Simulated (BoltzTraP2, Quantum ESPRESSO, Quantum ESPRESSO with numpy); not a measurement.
# PbO (invented, started as wurtzite): band edges, effective masses and transport, part 2 of 3

How do electrons and holes move in PbO (invented, started as wurtzite)? Find the band edges, their curvature and the transport coefficients against doping.

Quantum ESPRESSO 7.5; DFT PBEsol, scalar-relativistic, plane waves, PseudoDojo stringent norm-conserving pseudopotentials.

So far. Step 6 (Bands along a path): The path shows an indirect gap of 1.76 eV (valence top between K and Γ, conduction bottom between L and M). The least direct gap is 2.30 eV. Step 9 (Effective masses): The refined gap is 1.756 eV, 133 meV under the value on the ground-state mesh, which misses an extremum. Spin–orbit coupling is left out, and with these heavy atoms it can move the edges and change the masses.

## Step 10: Boltzmann transport at constant relaxation time

Boltzmann transport with one relaxation time: doping only moves the chemical potential, and τ drops out of the Seebeck and Hall coefficients.

This step: DFT PBEsol, scalar-relativistic, plane waves, PseudoDojo stringent norm-conserving pseudopotentials (Quantum ESPRESSO with numpy post-processing).

Numbers from this step:

```yaml
hole_density_of_states_mass_at_300_k: 8.86 m_e, all valleys
electron_density_of_states_mass_at_300_k: 4.25 m_e, all valleys; rough where light
gap_used: 1.756 eV
```

Rigid bands, constant relaxation time; rows that the mesh does not resolve are left out; y agrees with x. Transport, by row, the first 40 of 48 rows:

```
T (K)  doping (cm^-3, + holes)  mu - E_VBM (eV)  S x (uV/K)  S z (uV/K)  sigma/tau x (1/(Ω m s))  sigma/tau z (1/(Ω m s))  kappa_e/tau x (W/(m K s))  kappa_e/tau z (W/(m K s))  S² sigma/tau x (W/(m K² s))  S² sigma/tau z (W/(m K² s))  R_H, B along z (cm³/C)  Lorenz number (1e-8 V²/K²)  conductivity mass (m_e)  minority/majority carriers  mean S with tau ~ 1/DOS (uV/K)
  300                 -1.00e21            1.842      -112.5       -88.1                  1.96e19                  3.96e19                    1.32e14                    2.81e14                      2.48e11                      3.08e11                -0.00628                         2.3                     1.07                    7.50e-32                           -51.5
  300                 -3.00e20             1.78      -185.3        -152                  5.87e18                  1.50e19                    3.82e13                    8.55e13                      2.01e11                      3.47e11                 -0.0208                        2.02                    0.948                    2.80e-30                          -113.3
  300                 -1.00e20            1.741      -268.4      -235.5                  1.95e18                  5.45e18                    1.23e13                    2.81e13                      1.40e11                      3.02e11                 -0.0623                        1.88                    0.905                    3.70e-29                            -195
  300                 -3.00e19            1.706      -367.8      -335.4                  5.82e17                  1.68e18                    3.63e12                    8.36e12                      7.88e10                      1.89e11                  -0.207                        1.83                     0.89                    4.90e-28                          -293.8
  300                 -1.00e19            1.676      -461.1      -428.9                  1.94e17                  5.66e17                    1.21e12                    2.78e12                      4.13e10                      1.04e11                  -0.622                        1.81                    0.886                    4.60e-27                          -386.9
  300                 -3.00e18            1.645      -564.4      -532.3                  5.82e16                  1.70e17                    3.61e11                    8.33e11                      1.85e10                      4.83e10                   -2.07                        1.81                    0.884                    5.20e-26                          -490.1
  300                 -1.00e18            1.616        -659      -626.8                  1.94e16                  5.68e16                    1.20e11                    2.78e11                       8.42e9                      2.23e10                   -6.22                        1.81                    0.884                    4.70e-25                          -584.7
  300                 -1.00e17            1.557      -857.3      -825.2                  1.94e15                  5.69e15                    1.20e10                    2.77e10                       1.43e9                       3.87e9                   -62.2                        1.81                    0.884                    4.70e-23                            -783
  300                  1.00e17           0.2275       909.8       955.7                  2.57e15                  5.05e14                    1.06e10                     2.89e9                       2.13e9                       4.62e8                    2.25                        1.42                      1.5                    4.70e-23                           917.6
  300                  1.00e18           0.1679       711.3       757.2                  2.57e16                  5.05e15                    1.06e11                    2.89e10                      1.30e10                       2.90e9                   0.225                        1.42                      1.5                    4.70e-25                           719.2
  300                  3.00e18           0.1395       616.7       662.6                  7.70e16                  1.52e16                    3.18e11                    8.69e10                      2.93e10                       6.66e9                  0.0753                        1.43                      1.5                    5.20e-26                           624.5
  300                  1.00e19           0.1082       512.9       558.8                  2.57e17                  5.06e16                    1.06e12                    2.90e11                      6.75e10                      1.58e10                  0.0228                        1.43                      1.5                    4.60e-27                           520.8
  300                  3.00e19           0.0794       418.2       464.1                  7.69e17                  1.52e17                    3.20e12                    8.76e11                      1.34e11                      3.28e10                 0.00782                        1.44                      1.5                    5.10e-28                           426.1
  300                  1.00e20           0.0467       314.4       360.2                  2.55e18                  5.14e17                    1.08e13                    2.98e12                      2.52e11                      6.67e10                 0.00261                        1.47                     1.51                    4.30e-29                           322.5
  300                  3.00e20           0.0138       219.8       265.6                  7.52e18                  1.59e18                    3.40e13                    9.50e12                      3.63e11                      1.12e11                 0.00125                        1.55                     1.53                    4.00e-30                           228.3
  300                  1.00e21          -0.0353         120       165.3                  2.36e19                  6.02e18                    1.30e14                    3.79e13                      3.40e11                      1.64e11                 0.00136                        1.87                     1.59                    1.80e-31                           129.6
  600                 -1.00e21            1.815      -185.8      -169.8                  1.94e19                  3.75e19                    2.29e14                    4.88e14                      6.68e11                      1.08e12                 -0.0062                        2.07                     1.11                    7.10e-16                          -118.9
  600                 -3.00e20            1.732      -278.2      -252.8                  5.83e18                  1.23e19                    6.87e13                    1.52e14                      4.51e11                      7.88e11                 -0.0207                        2.01                     1.06                    1.20e-14                          -199.7
  600                 -1.00e20            1.668        -369      -340.9                  1.94e18                  4.26e18                    2.29e13                    5.08e13                      2.65e11                      4.95e11                 -0.0622                        1.98                     1.04                    1.20e-13                          -287.5
  600                 -3.00e19            1.604      -471.3      -442.3                  5.83e17                  1.30e18                    6.86e12                    1.53e13                      1.29e11                      2.54e11                  -0.207                        1.96                     1.03                    1.40e-12                          -388.8
  600                 -1.00e19            1.546      -565.6      -536.3                  1.94e17                  4.34e17                    2.28e12                    5.09e12                      6.21e10                      1.25e11                  -0.622                        1.96                     1.03                    1.30e-11                          -482.8
  600                 -3.00e18            1.484      -669.2      -639.8                  5.83e16                  1.30e17                    6.85e11                    1.53e12                      2.61e10                      5.33e10                   -2.07                        1.96                     1.03                    1.40e-10                          -586.3
  600                 -1.00e18            1.427      -763.8      -734.4                  1.94e16                  4.34e16                    2.28e11                    5.09e11                      1.13e10                      2.34e10                   -6.22                        1.96                     1.03                     1.30e-9                          -680.9
  600                 -1.00e17            1.308      -962.2      -932.8                  1.94e15                  4.34e15                    2.28e10                    5.09e10                       1.80e9                       3.78e9                   -62.2                        1.96                     1.03                     1.30e-7                          -879.3
  600                  1.00e17           0.4875       975.4        1016                  2.41e15                  6.86e14                    2.26e10                     6.92e9                       2.29e9                       7.09e8                    32.2                        1.58                     1.54                     1.30e-7                           980.4
  600                  1.00e18           0.3685         777       817.9                  2.41e16                  6.86e15                    2.26e11                    6.92e10                      1.45e10                       4.59e9                    3.22                        1.58                     1.54                     1.30e-9                             782
  600                  3.00e18           0.3116       682.3       723.2                  7.22e16                  2.06e16                    6.79e11                    2.08e11                      3.36e10                      1.08e10                    1.07                        1.58                     1.54                    1.40e-10                           687.3
  600                  1.00e19           0.2492       578.6       619.4                  2.41e17                  6.87e16                    2.27e12                    6.93e11                      8.06e10                      2.64e10                   0.323                        1.58                     1.54                    1.30e-11                           583.6
  600                  3.00e19            0.192         484       524.7                  7.21e17                  2.06e17                    6.81e12                    2.08e12                      1.69e11                      5.69e10                   0.109                        1.59                     1.54                    1.40e-12                           488.9
  600                  1.00e20           0.1281       380.5       420.6                  2.40e18                  6.94e17                    2.29e13                    7.01e12                      3.47e11                      1.23e11                  0.0337                         1.6                     1.54                    1.20e-13                           385.2
  600                  3.00e20           0.0668       286.5       325.2                  7.16e18                  2.13e18                    7.01e13                    2.16e13                      5.88e11                      2.25e11                  0.0123                        1.64                     1.54                    1.30e-14                           290.8
  600                  1.00e21          -0.0126       186.1       218.6                  2.36e19                  7.70e18                    2.49e14                    7.88e13                      8.16e11                      3.68e11                 0.00492                        1.75                     1.54                    8.10e-16                           188.2
  900                 -1.00e21            1.772      -229.6      -221.9                  1.88e19                  3.57e19                    2.88e14                    6.06e14                      9.90e11                      1.76e12                -0.00604                        1.79                     1.15                    2.20e-10                          -172.4
  900                 -3.00e20            1.663      -328.5      -315.4                  5.68e18                  1.12e19                    8.72e13                    1.89e14                      6.12e11                      1.11e12                 -0.0203                        1.79                     1.13                     3.00e-9                          -261.7
  900                 -1.00e20            1.573      -421.6      -406.8                  1.90e18                  3.78e18                    2.91e13                    6.35e13                      3.37e11                      6.25e11                 -0.0609                        1.79                     1.12                     2.90e-8                          -351.9
  900                 -3.00e19            1.478      -524.8      -509.3                  5.69e17                  1.14e18                    8.75e12                    1.91e13                      1.57e11                      2.96e11                  -0.203                        1.79                     1.11                     3.20e-7                          -454.1
  900                 -1.00e19            1.392      -619.3      -603.6                  1.90e17                  3.81e17                    2.92e12                    6.39e12                      7.27e10                      1.39e11                   -0.61                        1.79                     1.11                     2.90e-6                          -548.4
  900                 -3.00e18            1.298      -722.9      -707.2                  5.69e16                  1.14e17                    8.86e11                    1.92e12                      2.97e10                      5.72e10                   -2.03                         1.8                     1.11                     3.30e-5                          -651.9
  900                 -1.00e18            1.213      -816.7      -801.7                  1.90e16                  3.81e16                    3.26e11                    6.51e11                      1.27e10                      2.45e10                   -6.09                         1.9                     1.11                     2.90e-4                          -746.1
  900                 -1.00e17            1.037      -934.6      -984.2                  2.02e15                  3.94e15                    3.55e11                    1.79e11                       1.76e9                       3.82e9                   -53.2                        12.4                     1.09                       0.028                            -904
```

Mean of the diagonal. Table of Seebeck coefficient by p-type doping:

```
p-type doping (cm^-3)  300 K (μV/K)  600 K (μV/K)  900 K (μV/K)
               1.0e17           925           989           896
               1.0e18           727           791           824
               3.0e18           632           696           730
               1.0e19           528           592           627
               3.0e19           434           498           532
               1.0e20           330           394           428
               3.0e20           235           299           334
               1.0e21           135           197           230
```

Density of states against energy, zero at the valence-band maximum; read off at these points:

energy (eV), density of states (states/eV/cell) and a bar:
```
    -1.40       1.51 ############
    -1.20       2.63 #####################
    -1.00       2.24 ##################
    -0.86       2.57 ####################
    -0.80       2.54 ####################
    -0.60       2.61 #####################
    -0.48       3.42 ###########################
    -0.40       2.39 ###################
    -0.20       1.87 ###############
     0.00       1.22 ##########
     0.20       0.00 
     0.40       0.00 
     0.60       0.00 
     0.80       0.00 
     1.00       0.00 
     1.20       0.00 
     1.40       0.00 
     1.60       0.00 
     1.80       0.80 ######
     2.00       2.85 #######################
     2.06       3.81 ##############################
     2.20       3.19 #########################
     2.40       2.83 ######################
     2.60       2.52 ####################
     2.80       2.20 #################
     3.00       2.09 ################
     3.20       1.80 ##############
```

Settings: bands on 18×18×10 points, 1432 star functions (5 a point), sums on 105×105×60; no shift of the gap.

The thermal density-of-states mass of electrons, 4.2 mₑ, agrees with 4.1 mₑ from the curvature and the valley count.

Wall times in the study that this comes from, which may hold more runs than are used here (Quantum ESPRESSO's pw.x, PBEsol, PbO, 4 atoms, cutoff 92 Ry), all on 4 MPI ranks of Arm Neoverse V2, shared host:

| run | k-mesh | dense mesh | runs | wall time |
| --- | --- | --- | --- | --- |
| SCF | 6×6×4 | – | 1 | 16 s |
| cell relaxation | 9×9×4 | – | 1 | 8.2 min |
| SCF | 9×9×4 | – | 1 | 49 s |
| states at fixed density | 18×18×10 | 18×18×10 | 1 | 2 min |
| bands at fixed density | – | – | 4 | 21 to 57 s each |

Each time is that of one step. Some steps read the files of earlier runs, which need not all be listed here.

[end of part 2 of 3]

[Launcher and loader lines and one remark on files are left out of these logs.]

[Logs are printed without paths, hosts, clocks, repeated set-up lines and the standing remarks that a program may print on its own settings, such as how far it seeks lower states.]

[Hosts, paths, dates, database ids (printed as entryN), source tags and the programs' standing remarks are cut or masked in the printed files.]
